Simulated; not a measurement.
# 1 ML Ni on Pt(111), fcc site, 1 substrate layers: parallel and opposed starts, part 2 of 2

Does 1 ML Ni on Pt(111), fcc site, 1 substrate layers prefer parallel or opposed moments?

Plane-wave spin-polarised DFT; first run at LDA; each input names its own settings.

So far. Step 4 (Run 1 (ferro +)): The run ends ferromagnetic, with moments up to 0.887 μB.

## (5) Start 2: antiferro q=(0,1/2,0) +−

Level of this step: LDA; plane-wave spin-polarised DFT, collinear, PAW, self-consistent single point; PAW set soft_1.

Wavevectors q are in fractions of the reciprocal vectors of the first cell as typed.

Now an order with opposed moments, at the same cutoff and smearing.

This order needs a doubled cell of 4 atoms.

The input, input.yaml:

```yaml
crystal:
  lattice:
    - [2.77313106, 2.9e-07, 0.0]
    - [-2.77313156, 4.8032036, 0.0]
    - [0.0, 0.0, 16.082169]
  atoms:
    - { symbol: Pt, position: [0.0, 0.0, 0.44014785] }
    - { symbol: Pt, position: [0.0, 0.5, 0.44014785] }
    - { symbol: Ni, position: [0.66666667, 0.166666665, 0.55985215], spin: 1.0 }
    - { symbol: Ni, position: [0.66666667, 0.666666665, 0.55985215], spin: -1.0 }
magnetization:
  spin_polarized: true
kpoints:
  mp_grid: { grid: [18, 9, 1] }
hamiltonian:
  xc: lda
  pseudopotentials: { kind: paw, paw: { folder: soft_1 }, xc_functional: pbe }
scf:
  occupations: { method: fermi_dirac, width: 0.1 }
checkpoint:
  write: ground.run
  compress: false
  write_wavefunctions: false
  write_every: 100000
```

Launch:

```bash
> dft run input.yaml --threads 4 --pin off --max-ram 8192MiB --backend cpu --events-out ev --progress --plain --runs-dir out
```

Numbers of over 12 decimals in the logs are rounded to 6 here.

The log of the run:

```text
[...]
Crystal: 4 atoms, lattice volume = 214.213 Å³
Basis set: ecut = 420 eV, 4225 PW (Γ)
Bands: 45, of which v1, the nominal top of the filled ones, is band 36 counted from 1 (35 counted from 0)
Symmetry: 2 space group operations
[...]
k-points: 50 of 162 (time reversal used)
[...]
Starting moments: Σ|m| = 2 μB on 2 of 4 sites
Starting magnetic order: antiferromagnet; a translation exchanges its spin sublattices: spin-degenerate at every k-point
[...]
SCF iter   1: F=—  HF=-36033.578481 eV  |F-HF|=—  |Δ(HF+E_count)|=         —  Δρ=4.36e-2 (↑4.36e-2 ↓4.36e-2)  dr2=2.36e1  dr2_m=1.42e0  M=0.000 μB ∫|m|=0.864 μB  β_m=0.30  ethr=3.10e-3  ⟨swp⟩=9.6  Hψ=11183  notcnv=0  defer=24
[...]
SCF iter  15: F=-36035.261833 eV  HF=-36035.261833 eV  |F-HF|=8.73e-11  |Δ(HF+E_count)|=   1.76e-8  Δρ=1.07e-7 (↑1.02e-7 ↓1.07e-7)  dr2=9.02e-11  dr2_m=3.88e-12  M=0.000 μB ∫|m|=1.231 μB  ethr=1.81e-12  ⟨swp⟩=1.0  Hψ=5698  notcnv=0
SCF 1 converged in 15 iterations: F = -36035.261833 eV  dr2 = 9.02e-11
[...]
the translation (0, 0.5, 0) carries every atom to within crystal.symmetry.tolerance of an atom of its element with the starting moment reversed, but both spin channels are solved: the run starts from a saved state that isn't shown to keep it, or this solve from the single point that its walk made first
[...]
SCF iter   9: F=-36035.375522 eV  HF=-36035.375522 eV  |F-HF|=1.56e-9  |Δ(HF+E_count)|=  1.60e-10  Δρ=5.86e-7 (↑5.86e-7 ↓1.97e-7)  dr2=1.71e-9  dr2_m=1.34e-10  M=-2.273 μB ∫|m|=2.427 μB  ethr=1.80e-12  ⟨swp⟩=1.6  Hψ=15148  notcnv=0
SCF 2 converged in 9 iterations: F = -36035.375522 eV  dr2 = 1.71e-9
[...]
SCF iter   4: F=—  HF=-36035.375540 eV  |F-HF|=—  |Δ(HF+E_count)|=   8.53e-5  Δρ=5.00e-4 (↑5.00e-4 ↓7.39e-5)  dr2=5.54e-4  dr2_m=1.25e-4  M=-2.274 μB ∫|m|=2.427 μB  ethr=1.39e-6  ⟨swp⟩=1.2  Hψ=10116  notcnv=0
this SCF's setup event announced max_iter 4: a cap that the engine derives, which gives way to 176 iterations because this look along open shells stands lower than the state that it set out from. From here on the SCF can send more iterations than it announced.
SCF iter   5: F=—  HF=-36035.375522 eV  |F-HF|=—  |Δ(HF+E_count)|=   1.80e-5  Δρ=6.11e-5 (↑6.11e-5 ↓1.85e-5)  dr2=1.56e-5  dr2_m=1.74e-6  M=-2.274 μB ∫|m|=2.427 μB  ethr=1.16e-6  ⟨swp⟩=1.0  Hψ=9400  notcnv=0
[...]
SCF iter   8: F=-36035.375522 eV  HF=-36035.375522 eV  |F-HF|=5.46e-9  |Δ(HF+E_count)|=  3.20e-10  Δρ=1.55e-6 (↑1.55e-6 ↓5.14e-7)  dr2=6.45e-9  dr2_m=1.37e-9  M=-2.273 μB ∫|m|=2.427 μB  ethr=8.85e-12  ⟨swp⟩=1.4  Hψ=16640  notcnv=0
SCF 3 converged in 8 iterations: F = -36035.375522 eV  dr2 = 6.45e-9
[...]
SCF iter   2: F=-36035.375522 eV  HF=-36035.375522 eV  |F-HF|=7.41e-9  |Δ(HF+E_count)|=  6.84e-10  Δρ=1.78e-6 (↑1.78e-6 ↓4.16e-7)  dr2=8.87e-9  dr2_m=1.37e-9  M=-2.273 μB ∫|m|=2.427 μB  ethr=9.00e-12  ⟨swp⟩=7.4  Hψ=10944  notcnv=0
SCF 4 converged in 2 iterations: F = -36035.375522 eV  dr2 = 8.87e-9
WARN: the starting moments were not kept: 1 of 2 ended reversed and 1 kept their direction, counting a site from 0.1 of the cell's largest site moment. The largest reversed, site 2 (counted from 0, in the order of the report's site_moments_mub), started with +1.0 μB and closes at -8.9e-1 μB in its sphere. The starting moments cancel, and the net magnetisation is 2.3e0 μB in size, over 0.1 of its absolute magnetisatio [...]
SCF converged after 2 iterations
Magnetization: -2.2733 μB (34.8634 up, 37.1366 down)
Absolute magnetization: 2.4276 μB (∫|ρ↑−ρ↓|, with the PAW one-centre terms)
[...]
Per-site moments (μB) at R_I (Å): [(-0.259108, 1.032853), (-0.259109, 1.032853), (-0.886942, 1.032853), (-0.886973, 1.032853)]
Free energy (F): -36035.375522 eV
[...]
Internal energy: -36035.108613 eV  (E = F + TS)
E sigma→0 (E₀):  -36035.242068 eV
Entropy (-TS):   -0.266908 eV (-66.727 meV/atom)
Fermi energy:    0.899648 eV
[...]
--- Band table (eV; the first three rows and the last of 100) ---
  k-point 0 ↑: bands = [... 32 lower, 0.3540, 0.8797, 1.0071, 1.1179, 1.1179, 1.4721, 2.1672, 2.3120, ... 5 higher]
  k-point 1 ↑: bands = [... 32 lower, 0.3532, 0.7858, 0.8932, 1.0243, 1.1249, 1.3742, 1.6468, 2.5160, ... 5 higher]
  k-point 2 ↑: bands = [... 32 lower, 0.4263, 0.5310, 0.6949, 0.8937, 0.9590, 1.1417, 1.2177, 3.1870, ... 5 higher]
  k-point 49 ↓: bands = [... 32 lower, 0.0112, 0.0112, 0.2930, 0.2930, 2.5352, 2.5352, 4.6543, 4.6543, ... 5 higher]
```

Elapsed: 2.6 min, on 4 threads of AMD EPYC 9R14 (Zen 4), shared host; peak memory 2.1 GiB.

Site moment by atom:

| atom | site moment (μB) |
| --- | --- |
| Pt1 | -0.259 |
| Pt2 | -0.259 |
| Ni3 | -0.887 |
| Ni4 | -0.887 |

The run ends ferromagnetic, with moments up to 0.887 μB; some typed moments turned over.

## (6) Energies of the orders

Lowest of the starts tried; no proof of the ground state; «order kept» is no where a typed moment turned over or fell under 0.15 μB. Ranking, by row:

| typed order | final state | order kept | energy over the lowest (meV an atom) | energy (meV a magnetic atom) | largest moment (μB) | net moment (μB a cell) | atoms |
| --- | --- | --- | --- | --- | --- | --- | --- |
| ferro + | ferromagnetic | yes | 0 | 0 | 0.887 | 1.137 | 2 |
| antiferro q=(0,1/2,0) +- | ferromagnetic | no | 0 | 0 | 0.887 | -2.273 | 4 |

## (7) What came out

```
lowest state found                : ferromagnetic (typed ferro +)
largest site moment in that state : 0.887 μB
net moment a cell in that state   : 1.14 μB
```

What this shows: Of the runs that finished, the ferromagnetic state from the start «ferro +» lies lowest, with moments up to 0.887 μB. 1 of 2 starts lost or turned typed moments, so their energies belong to the state reached, not the one typed.

**Limits.** Only free energies at a smearing of 0.1 eV are compared; with states at the Fermi level the differences shift at zero width. Only 1 distinct end states were reached, which is no proof of the ground state: further patterns and wavevectors are not in the ranking.

[Logs and program files are shortened in this print: banners, set-up blocks, solver, clock and traceback lines can be left out without a mark of their own.]

[Logs are printed without paths, hosts, clocks, repeated set-up lines and the standing remarks that a program may print on its own settings, such as how far it seeks lower states.]

[Hosts, paths, dates, database ids (printed as entryN), source tags and the programs' standing remarks are cut or masked in the printed files.]

[Where a cell is said to come from a database of computed structures, the database is the Materials Project.]
